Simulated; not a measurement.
# W2NOS MXene monolayer: dipole of the cell against applied field, fitted and tested on a withheld row

System: W2NOS MXene monolayer, 1 S, 2 W, 1 N and 1 O in the cell. Cell as run: a = 2.924, b = 2.924, c = 23.751 Å, angles 90.0, 90.0, 120.0°, 5 atoms. From the study “W2NOS MXene monolayer in a perpendicular field”.

Method: plane-wave DFT, PBE-D3(BJ), built-in PAW; response to a field along the normal, atoms held. The program's warnings: xc potential rough in thin density. There is no gap over 0.03 eV, with or without the field. The first relaxation ran with spin and lost its moment, and the later runs have none; other magnetic states were not tried. Spin-orbit coupling is left out, which matters for the bands of elements this heavy.

Results; the value marked ? is withheld:

| applied field (V/Å) | dipole of the cell (e·Å) |
| --- | --- |
| -0.3 | -0.1399 |
| -0.1 | -0.0800 |
| 0 | ? |
| 0.1 | -0.0200 |
| 0.5 | 0.1004 |

**Question.** What dipole of the cell should the row at applied field = 0 V/Å hold? Fit a suitable law to the other rows.

**Law.** In a weak field the induced dipole is proportional to the field, so the points should lie on a straight line whose intercept is the permanent dipole. In symbols, p = c0 + c1 F, with dipole of the cell in e·Å.

**Fit.** Least squares on 4 rows: the means are 0.05 for F and -0.034875 for the value; the sums about the means are Sxx = 0.35 and Sxy = 0.105145. So c1 = Sxy/Sxx = 0.300414 and c0 = -0.034875 − c1 × 0.05 = -0.049896.

| applied field (V/Å) | computed | fit | computed − fit |
| --- | --- | --- | --- |
| -0.3 | -0.1399 | -0.14002 | 0.00012 |
| -0.1 | -0.0800 | -0.07994 | -0.00006 |
| 0.1 | -0.0200 | -0.01985 | -0.00015 |
| 0.5 | 0.1004 | 0.10031 | 0.00009 |

The slope, 0.3 e Å²/V, is the response of the cell; times 14.40 eV Å it is a polarisability volume α of 4.33 Å³. Over the cell's area of 7.405 Å², 4πα/A = 7.34 Å, which in a slab model is d (1 − 1/ε).

**Prediction.** At applied field = 0 V/Å the law predicts -0.04990 e·Å. The computed value is -0.0500 e·Å, 0.00010 below the prediction (0.2 % of it). The row lies between fitted rows, so this is an interpolation. The miss is about equal to the rms residual of the fit, 0.00011.

Wall times in the study that this comes from, which may hold more runs than are used here (PBE-D3(BJ), W2SNO, 5 atoms, k-mesh 18×18×1, cutoff 420 eV), all on 4 threads of Arm Neoverse V2, shared host:

| run | runs | wall time |
| --- | --- | --- |
| SCF, bands and DOS | 2 | 19 to 21 s each |
| SCF and bands | 4 | 12 to 13 s each |

[Hosts, paths, dates, database ids (printed as entryN), source tags and the programs' standing remarks are cut or masked in the printed files.]

[Maps of the electrostatic potential energy from the program leave out the sawtooth potential of an applied field or a dipole correction, so their vacuum need not be flat; planar profiles and work functions include it.]
